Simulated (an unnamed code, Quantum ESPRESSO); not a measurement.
# Ga2S2, 2 layers, AA' stacking: the dipole at a withheld member of a series

Method. Quantum ESPRESSO 7.5, PBE, GBRV ultrasoft. Cell and atoms are relaxed without a field with a D3(BJ) correction and then held. Sawtooth field with dipole correction, 17 Å of vacuum in the starting cell, Fermi-Dirac smearing of 0.002 Ry; bands along a path at each field. The series steps the field along the normal.

| field along the normal | dipole (e Å) |
| --- | --- |
| 0 V/Å | 0.000 |
| 0.05 V/Å | 0.039 |
| 0.1 V/Å | 0.078 |
| 0.3 V/Å | 0.234 |
| 0.4 V/Å | 0.312 |

To predict: What is the dipole at 0.2 V/Å?

**Fit.** The rows at 0.1 V/Å and 0.3 V/Å give a slope of (0.234 − (0.078))/(0.3 − (0.1)) = 0.78, so a straight line gives 0.156 e Å. A parabola through these and the row at 0.05 V/Å gives 0.156 e Å.

What the calculation gave: 0.156 e Å. The line misses by 0.000 and the parabola by 0.000 e Å. Both misses are under 5 % of the step from the nearer row.

**Limits.** Ions are held; semilocal gaps are too small; in strong fields empty levels can belong to the vacuum; one stacking. Members without a usable value, or on the other side of zero field or charge, are not listed.

Measured cost of this study's runs, whether or not they are used above (PBE, GaS, 8 atoms), all on 4 MPI ranks of Arm Neoverse V1, shared host:

| program | run | k-mesh | cutoff | runs | wall time |
| --- | --- | --- | --- | --- | --- |
| Quantum ESPRESSO's pw.x | SCF | 12×12×1 | 40 Ry | 11 | 4.9 to 9.8 min each |
| Quantum ESPRESSO's pp.x | post-processing | – | – | 11 | 1.1 s each |
| Quantum ESPRESSO's pw.x | bands at fixed density | – | 40 Ry | 11 | 1.9 to 2 min each |

Each time is that of one step. Some steps read the files of earlier runs, which need not all be listed here.
